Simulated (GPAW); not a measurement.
RbH (honeycomb monolayer), treated twice.

The cell holds 2 atoms: 1 Rb and 1 H. Cell: a = 4.612 Å, b = 4.612 Å, c = 11.400 Å, α = 90.0°, β = 90.0°, γ = 120.0°. Vacuum lies along c.

```xyz
2
Lattice="4.6120 0.0000 0.0000 -2.3060 3.9941 0.0000 0.0000 0.0000 11.4000" Properties=species:S:1:pos:R:3
Rb    0.0000    2.6628    5.7013
H     2.3060    1.3314    5.6987
```

The structure was relaxed with LDA. The runs that relaxed it are not among those shown.

The first (GPAW, one-shot HSE06 on LDA, PAW, 9×9×1 mesh, static) moved the gap on the mesh from 2.89 eV to 3.79 eV.

**Question.** What gap does the second give (GPAW, G0W0 on LDA, extrapolated in the cutoff, PAW, 9×9×1 mesh, screening to 80 eV, full frequency, Hilbert transform)?

5.76 eV, that is +1.98 eV from the first. The hybrid holds a fixed share of exchange, while G0W0 computes the screening of this system.

These stock PAW sets were not made for GW.

In the G0W0, extrapolated in the cutoff run levels were corrected at 3 k points alone, so a gap called «on the mesh» is the least over those, and an edge elsewhere would be missed.

Measured cost of this study's runs, whether or not they are used above (GPAW, RbH, 2 atoms, k-mesh 9×9×1, cutoff 600 eV), all on 4 MPI ranks of Arm Neoverse V2, shared host:

| run | level | bands | screening cutoff | frequencies | wall time |
| --- | --- | --- | --- | --- | --- |
| SCF | LDA | – | – | – | 6.4 s |
| states at fixed density | LDA | 351 | – | – | 6.5 min |
| hybrid levels | HSE06 on LDA | – | – | – | 4.2 s |
| G0W0 | LDA | – | 80 eV | full frequency | 18 min |

Each time is that of one step. Some steps read the files of earlier runs, which need not all be listed here.

[Paths, hosts, dates, memory and timing lines, banners, echoed tables and standing remarks are left out of the program output.]

[Logs are printed without paths, hosts, clocks, repeated set-up lines and the standing remarks that a program may print on its own settings, such as how far it seeks lower states.]

[Runs of the session that timed out or met a known fault of the program may be left out.]

[Hosts, paths, dates, database ids (printed as entryN), source tags and the programs' standing remarks are cut or masked in the printed files.]
